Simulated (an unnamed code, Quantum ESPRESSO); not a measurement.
# Al(100), 3 layers, 2×2 cell, Cu on a top site: simulated STM images, part 2 of 4

What would a tunnelling microscope show on Al(100), 3 layers, 2×2 cell, Cu on a top site at either bias?

Quantum ESPRESSO 7.5; plane-wave DFT, LDA, GBRV ultrasoft pseudopotentials; geometry and cross-check by the unnamed code with PAW datasets.

So far. Step 2 (Relaxation with the unnamed code): The relaxation lowers the energy by 38 meV an atom. Held were the atoms numbered 1, 2, 3 and 4; the forces quoted are those on the free ones.

## (3) Ground state

The faces differ, yet the run goes without a dipole correction: the window maps sit close to the surface, but its vacuum levels are no clean work functions.

Level of this step: plane-wave DFT, LDA, GBRV ultrasoft pseudopotentials (Quantum ESPRESSO 7.5).

scf.in reads:

```
&control
  prefix = 'scf'
  outdir = './out'
  pseudo_dir = './pseudo'
  calculation = 'scf'
  tprnfor = .true.
/
&system
  ibrav = 0
  nat = 13
  ntyp = 2
  ecutwfc = 40
  ecutrho = 200
  occupations = 'smearing'
  smearing = 'gaussian'
  degauss = 0.01
/
&electrons
  conv_thr = 1e-07
  mixing_beta = 0.4
  electron_maxstep = 120
  mixing_mode = 'local-TF'
/
ATOMIC_SPECIES
  Al  26.9815  al_lda_v1.uspp.F.UPF
  Cu  63.5460  cu_lda_v1.2.uspp.F.UPF
CELL_PARAMETERS angstrom
  5.72756492760000 0.00000000000000 0.00000000000000
  0.00000000000000 5.72756492760000 0.00000000000000
  0.00000000000000 0.00000000000000 21.05000000000000
ATOMIC_POSITIONS crystal
  Al  0.000000000000 0.000000000000 0.356294536800
  Al  0.000000000000 0.500000000000 0.356294536800
  Al  0.500000000000 0.000000000000 0.356294536800
  Al  0.500000000000 0.500000000000 0.356294536800
  Al  0.254406081544 0.254406081544 0.447677516497
  Al  0.254406081544 0.745593918456 0.447677516497
  Al  0.745593918456 0.254406081544 0.447677516497
  Al  0.745593918456 0.745593918456 0.447677516497
  Al  0.000000000000 0.000000000000 0.526801988216
  Al  -0.000000000000 0.500000000000 0.542447949782
  Al  0.500000000000 0.000000000000 0.542447949782
  Al  0.500000000000 0.500000000000 0.543660464530
  Cu  0.000000000000 0.000000000000 0.634084986842
K_POINTS automatic
  4 4 1 0 0 0
```

Launch:

```
$ OMP_NUM_THREADS=1 mpirun -n 4 pw.x -nk 1 -in scf.in > scf.out
```

The log of the run:

```text
Program PWSCF v.7.5 starts
[citation notice left out]

     Parallel version (MPI & OpenMP), running on       4 processor cores
     Number of MPI processes:                 4
     Threads/MPI process:                     1

     MPI processes distributed on     1 nodes
[...]
Current dimensions of program PWSCF are:
     Max number of different atomic species (ntypx) = 10
     Max number of k-points (npk) =  40000
     Max angular momentum in pseudopotentials (lmaxx) =  4
     Message from routine setup:
     using ibrav=0 with symmetry is DISCOURAGED, use correct ibrav instead

     R & G space division:  proc/nbgrp/npool/nimage =       4
     Subspace diagonalization in iterative solution of the eigenvalue problem:
     a serial algorithm will be used

     Parallelization info
     --------------------
     sticks:   dense  smooth     PW     G-vecs:    dense   smooth      PW
     Min         469     370    105                55661    39798    6007
     Max         470     371    106                55663    39817    6022
     Sum        1877    1481    421               222647   159217   24049

     Using Slab Decomposition

     bravais-lattice index     =            0
     lattice parameter (alat)  =      10.8235  a.u.
     unit-cell volume          =    4660.0303 (a.u.)^3
     number of atoms/cell      =           13
     number of atomic types    =            2
     number of electrons       =        55.00
     number of Kohn-Sham states=           34
     kinetic-energy cutoff     =      40.0000  Ry
     charge density cutoff     =     200.0000  Ry
     scf convergence threshold =      1.0E-07
     mixing beta               =       0.4000
     number of iterations used =            8  local-TF  mixing
     Exchange-correlation= SLA  PZ   NOGX NOGC
                           (   1   1   0   0   0   0   0)

     celldm(1)=  10.823529  celldm(2)=   0.000000  celldm(3)=   0.000000
     celldm(4)=   0.000000  celldm(5)=   0.000000  celldm(6)=   0.000000

     crystal axes: (cart. coord. in units of alat)
               a(1) = (   1.000000   0.000000   0.000000 )
               a(2) = (   0.000000   1.000000   0.000000 )
               a(3) = (   0.000000   0.000000   3.675209 )

     reciprocal axes: (cart. coord. in units 2 pi/alat)
               b(1) = (  1.000000  0.000000  0.000000 )
               b(2) = (  0.000000  1.000000  0.000000 )
               b(3) = (  0.000000  0.000000  0.272093 )

     PseudoPot. # 1 for Al read from file:
     ./pseudo/al_lda_v1.uspp.F.UPF
     Pseudo is Ultrasoft + core correction, Zval =  3.0
     Generated by new atomic code, or converted to UPF format
     Using radial grid of  893 points,  3 beta functions with:
                l(1) =   0
                l(2) =   1
                l(3) =   2
     Q(r) pseudized with  8 coefficients,  rinner =    0.900   0.900   0.900
                                                       0.900   0.900

     PseudoPot. # 2 for Cu read from file:
     ./pseudo/cu_lda_v1.2.uspp.F.UPF
     Pseudo is Ultrasoft + core correction, Zval = 19.0
     Generated by new atomic code, or converted to UPF format
     Using radial grid of  867 points,  6 beta functions with:
                l(1) =   0
                l(2) =   0
                l(3) =   1
                l(4) =   1
                l(5) =   2
                l(6) =   2
     Q(r) pseudized with  8 coefficients,  rinner =    1.150   1.150   1.150
                                                       1.150   1.150

     atomic species   valence    mass     pseudopotential
     Al                3.00    26.98150     Al( 1.00)
     Cu               19.00    63.54600     Cu( 1.00)

      8 Sym. Ops. (no inversion) found

   Cartesian axes

     site n.     atom                  positions (alat units)
         1        Al     tau(   1) = (   0.0000000   0.0000000   1.3094570  )
         2        Al     tau(   2) = (   0.0000000   0.5000000   1.3094570  )
         3        Al     tau(   3) = (   0.5000000   0.0000000   1.3094570  )
         4        Al     tau(   4) = (   0.5000000   0.5000000   1.3094570  )
         5        Al     tau(   5) = (   0.2544061   0.2544061   1.6453086  )
         6        Al     tau(   6) = (   0.2544061   0.7455939   1.6453086  )
         7        Al     tau(   7) = (   0.7455939   0.2544061   1.6453086  )
         8        Al     tau(   8) = (   0.7455939   0.7455939   1.6453086  )
         9        Al     tau(   9) = (   0.0000000   0.0000000   1.9361076  )
        10        Al     tau(  10) = (   0.0000000   0.5000000   1.9936098  )
        11        Al     tau(  11) = (   0.5000000   0.0000000   1.9936098  )
        12        Al     tau(  12) = (   0.5000000   0.5000000   1.9980660  )
        13        Cu     tau(  13) = (   0.0000000   0.0000000   2.3303951  )

     number of k points=     6  Gaussian smearing, width (Ry)=  0.0100
                       cart. coord. in units 2pi/alat
        k(    1) = (   0.0000000   0.0000000   0.0000000), wk =   0.1250000
        k(    2) = (   0.0000000   0.2500000   0.0000000), wk =   0.5000000
        k(    3) = (   0.0000000  -0.5000000   0.0000000), wk =   0.2500000
        k(    4) = (   0.2500000   0.2500000   0.0000000), wk =   0.5000000
        k(    5) = (   0.2500000  -0.5000000   0.0000000), wk =   0.5000000
        k(    6) = (  -0.5000000  -0.5000000   0.0000000), wk =   0.1250000

     Dense  grid:   222647 G-vectors     FFT dimensions: (  50,  50, 180)

     Smooth grid:   159217 G-vectors     FFT dimensions: (  45,  45, 162)

     Initial potential from superposition of free atoms

     starting charge      53.9737, renormalised to      55.0000

     negative rho (up, down):  6.466E-04 0.000E+00
     Starting wfcs are   61 randomized atomic wfcs

     Self-consistent Calculation

     iteration #  1     ecut=    40.00 Ry     beta= 0.40
     Davidson diagonalization with overlap
     ethr =  1.00E-02,  avg # of iterations =  3.3

     negative rho (up, down):  6.372E-02 0.000E+00

     total energy              =    -483.30332783 Ry
     estimated scf accuracy    <      33.70925124 Ry

     iteration #  2     ecut=    40.00 Ry     beta= 0.40
[...]
negative rho (up, down):  2.099E-01 0.000E+00

[...]
total energy              =    -481.72146575 Ry
[...]
total energy              =    -482.78199879 Ry
     estimated scf accuracy    <       0.05662049 Ry

     iteration #  9     ecut=    40.00 Ry     beta= 0.40
[...]
negative rho (up, down):  1.753E-03 0.000E+00

[...]
total energy              =    -482.78730476 Ry
     estimated scf accuracy    <       0.09734708 Ry

     iteration # 10     ecut=    40.00 Ry     beta= 0.40
[...]
negative rho (up, down):  3.049E-04 0.000E+00

[...]
total energy              =    -482.79061013 Ry
     estimated scf accuracy    <       0.00448511 Ry

     iteration # 11     ecut=    40.00 Ry     beta= 0.40
[...]
negative rho (up, down):  1.863E-05 0.000E+00

[...]
total energy              =    -482.79057994 Ry
     estimated scf accuracy    <       0.03872116 Ry

     iteration # 12     ecut=    40.00 Ry     beta= 0.40
[...]
negative rho (up, down):  4.012E-05 0.000E+00

[...]
total energy              =    -482.79215687 Ry
     estimated scf accuracy    <       0.00204529 Ry

     iteration # 13     ecut=    40.00 Ry     beta= 0.40
[...]
negative rho (up, down):  1.535E-03 0.000E+00

[...]
total energy              =    -482.79229162 Ry
     estimated scf accuracy    <       0.00043440 Ry

     iteration # 14     ecut=    40.00 Ry     beta= 0.40
[...]
negative rho (up, down):  9.874E-04 0.000E+00

[...]
total energy              =    -482.79228357 Ry
     estimated scf accuracy    <       0.00047205 Ry

     iteration # 15     ecut=    40.00 Ry     beta= 0.40
[...]
negative rho (up, down):  3.224E-03 0.000E+00

[...]
total energy              =    -482.79186880 Ry
     estimated scf accuracy    <       0.00699181 Ry

     iteration # 16     ecut=    40.00 Ry     beta= 0.40
[...]
negative rho (up, down):  1.525E-03 0.000E+00

[...]
total energy              =    -482.79243903 Ry
     estimated scf accuracy    <       0.00025315 Ry

     iteration # 17     ecut=    40.00 Ry     beta= 0.40
[...]
negative rho (up, down):  1.031E-03 0.000E+00

[...]
total energy              =    -482.79246465 Ry
     estimated scf accuracy    <       0.00001121 Ry

     iteration # 18     ecut=    40.00 Ry     beta= 0.40
[...]
negative rho (up, down):  8.614E-04 0.000E+00

[...]
total energy              =    -482.79245715 Ry
     estimated scf accuracy    <       0.00007914 Ry

     iteration # 19     ecut=    40.00 Ry     beta= 0.40
[...]
negative rho (up, down):  7.973E-04 0.000E+00

[...]
total energy              =    -482.79246159 Ry
     estimated scf accuracy    <       0.00000042 Ry

     iteration # 20     ecut=    40.00 Ry     beta= 0.40
[...]
negative rho (up, down):  6.727E-04 0.000E+00

[...]
total energy              =    -482.79246107 Ry
     estimated scf accuracy    <       0.00000226 Ry

     iteration # 21     ecut=    40.00 Ry     beta= 0.40
[...]
negative rho (up, down):  6.603E-04 0.000E+00

[...]
End of self-consistent calculation

          k = 0.0000 0.0000 0.0000 ( 19917 PWs)   bands (ev):

  -111.5793 -69.6128 -69.3690 -69.3690 -10.8437  -8.4831  -6.6244  -6.4078
    -6.3269  -6.3269  -5.2431  -4.3961  -4.1553  -4.0598  -4.0598  -3.0350
    -2.8856  -2.8856  -2.6454  -2.6454  -2.5917  -2.5518  -2.5445  -1.5729
    -1.3103  -1.0784  -1.0033  -0.4801  -0.4801  -0.1511  -0.1511   0.0997
     0.9435   1.0519

          k = 0.0000 0.2500 0.0000 ( 19898 PWs)   bands (ev):

  -111.5793 -69.6128 -69.3690 -69.3690 -10.5641  -8.3699  -8.1780  -6.2528
    -6.0572  -6.0191  -4.9727  -4.1746  -4.0411  -4.0138  -3.9522  -3.7557
    -3.2289  -2.8878  -2.8052  -2.6969  -2.5438  -2.4948  -2.1471  -1.6851
    -1.6414  -1.6327  -0.9270  -0.1013   0.0857   0.3032   0.6092   0.6343
     1.1676   1.7176

          k = 0.0000-0.5000 0.0000 ( 19870 PWs)   bands (ev):

  -111.5793 -69.6128 -69.3690 -69.3690  -9.7493  -9.7072  -7.4061  -7.3516
    -5.4689  -5.4148  -5.2749  -5.2387  -4.4156  -3.9733  -3.4217  -3.2328
    -3.1847  -2.9985  -2.7040  -2.6830  -2.5358  -2.5269  -2.5044  -1.7208
    -1.2137  -1.0540  -1.0161  -0.1717  -0.0686   0.7684   0.8071   0.8431
     1.2093   1.2820

          k = 0.2500 0.2500 0.0000 ( 19909 PWs)   bands (ev):

  -111.5793 -69.6128 -69.3690 -69.3690 -10.2850  -8.1591  -8.0098  -7.8912
    -5.9492  -5.7437  -5.7034  -4.7061  -3.8172  -3.7057  -3.6867  -3.1674
    -2.9461  -2.8203  -2.6509  -2.5530  -2.4740  -2.2146  -2.1059  -1.8108
    -1.4041  -1.3862  -0.8011  -0.3703   0.0489   0.0928   0.4763   0.9484
     1.3859   1.9137

          k = 0.2500-0.5000 0.0000 ( 19918 PWs)   bands (ev):

  -111.5793 -69.6128 -69.3690 -69.3690  -9.4728  -9.4294  -7.3093  -7.2330
    -7.0841  -7.0673  -5.0060  -4.9055  -4.1297  -3.7151  -3.1355  -2.9749
    -2.9546  -2.7791  -2.7269  -2.5670  -2.5430  -1.8474  -1.4891  -1.1608
    -0.9611  -0.8038  -0.7891  -0.6885  -0.6358   0.6465   1.2254   1.3491
     1.3743   1.4872

          k =-0.5000-0.5000 0.0000 ( 19944 PWs)   bands (ev):

  -111.5793 -69.6128 -69.3690 -69.3690  -8.7217  -8.6353  -8.5612  -8.5612
    -6.3802  -6.2669  -6.2445  -6.2445  -3.7809  -3.1154  -3.1154  -2.9276
    -2.7104  -2.5652  -2.5392  -2.5392  -2.4727  -0.9149  -0.7357  -0.7357
    -0.6467  -0.5143  -0.1169  -0.1169  -0.0131   0.6998   0.7377   0.8069
     0.8069   1.4130

     the Fermi energy is    -0.4738 ev

!    total energy              =    -482.79246118 Ry
     estimated scf accuracy    <       0.00000005 Ry
     smearing contrib. (-TS)   =      -0.00238743 Ry
     internal energy E=F+TS    =    -482.79007374 Ry

     The total energy is F=E-TS. E is the sum of the following terms:
     one-electron contribution =   -1294.09623266 Ry
     hartree contribution      =     654.78321351 Ry
     xc contribution           =     -88.22674085 Ry
     ewald contribution        =     244.74968626 Ry

     convergence has been achieved in  21 iterations

     negative rho (up, down):  6.603E-04 0.000E+00

     Forces acting on atoms (cartesian axes, Ry/au):

     atom    1 type  1   force =     0.00000000    0.00000000    0.00884522
     atom    2 type  1   force =     0.00000000    0.00000000    0.00758214
     atom    3 type  1   force =     0.00000000    0.00000000    0.00758214
     atom    4 type  1   force =     0.00000000    0.00000000    0.00419224
     atom    5 type  1   force =     0.00007660    0.00007660    0.00030700
     atom    6 type  1   force =     0.00007660   -0.00007660    0.00030700
     atom    7 type  1   force =    -0.00007660    0.00007660    0.00030700
     atom    8 type  1   force =    -0.00007660   -0.00007660    0.00030700
     atom    9 type  1   force =     0.00000000    0.00000000    0.00501870
     atom   10 type  1   force =     0.00000000    0.00000000   -0.00411032
     atom   11 type  1   force =     0.00000000    0.00000000   -0.00411032
     atom   12 type  1   force =     0.00000000    0.00000000   -0.00638934
     atom   13 type  2   force =     0.00000000    0.00000000   -0.01983845

     Total force =     0.026544     Total SCF correction =     0.000413

[...]
=------------------------------------------------------------------------------=
   JOB DONE.
=------------------------------------------------------------------------------=
```

Numbers from this step:

| Item | Value |
| --- | --- |
| free energy | -6568.7261 eV |
| energy at zero smearing | -6568.7098 eV |
| Fermi energy | -0.4738 eV |

## (4) Potential by pp.x

The electrostatic potential (plot_num = 11) is written and averaged over planes.

pot.in reads:

```
&inputpp
  prefix = 'scf'
  outdir = './out'
  filplot = 'pot.dat'
  plot_num = 11
/
```

Launch:

```
$ OMP_NUM_THREADS=1 mpirun -n 4 pp.x -in pot.in > pot.out
```

The log of the run:

```text
[banner, memory and clock lines left out]
Program POST-PROC v.7.5 starts

          URL

     ./out/scf.save/

     IMPORTANT: XC functional enforced from input :
     Exchange-correlation= PZ
                           (   1   1   0   0   0   0   0)
     Any further DFT definition will be discarded
     Please, verify this is what you really want

     negative rho (up, down):  6.603E-04 0.000E+00

     Calling punch_plot, plot_num =  11
     Writing data to file  pot.dat
     Message from routine chdens:
     namelist plot not found or invalid, exiting
```

Read from the output:

- slope of the potential above: 0.04758 eV/Å
- upper vacuum line continued to the top atoms, over the Fermi level: 3.855 eV
- slope of the potential below: 0.04732 eV/Å
- lower vacuum line continued to the bottom atoms, over the Fermi level: 4.576 eV

Electrostatic potential energy of an electron; zero at the Fermi level. The potential energy, planar mean by z:

```
z (Å)  potential energy, planar mean (eV)
  0.0                                4.22
  0.5                                4.24
  1.0                                4.27
  1.5                                4.29
  2.0                                4.32
  2.5                                4.34
  3.0                                4.36
  3.5                                4.39
  4.0                                4.40
  4.5                                4.41
  5.0                                4.36
  5.5                                4.13
  6.0                                3.31
  6.5                               0.738
  7.0                               -6.03
  7.5                               -11.6
  8.0                               -6.41
  8.5                               -2.38
  9.0                               -7.70
  9.5                               -11.6
 10.0                               -5.49
 10.5                               -2.90
 11.0                               -8.50
 11.5                               -10.5
 12.0                               -3.58
 12.5                                1.27
 13.0                               0.472
 13.5                              -0.387
 14.0                                2.64
 14.5                                3.60
 15.0                                3.85
 15.5                                3.93
 16.0                                3.97
 16.5                                4.00
 17.0                                4.03
 17.5                                4.05
 18.0                                4.08
 18.5                                4.10
 19.0                                4.12
 19.5                                4.15
 20.0                                4.17
 20.5                                4.19
```

The vacuum slopes by 48 meV/Å, alike on both sides: the field of the images of an uncorrected polar slab, so these levels are no clean work functions.

(Part 2 of 4 ends here.)

[Logs are printed without paths, hosts, clocks, repeated set-up lines and the standing remarks that a program may print on its own settings, such as how far it seeks lower states.]

[Hosts, paths, dates, database ids (printed as entryN), source tags and the programs' standing remarks are cut or masked in the printed files.]

[Maps of the electrostatic potential energy from the unnamed code leave out the sawtooth potential of an applied field or a dipole correction, so their vacuum need not be flat; planar profiles and work functions include it.]
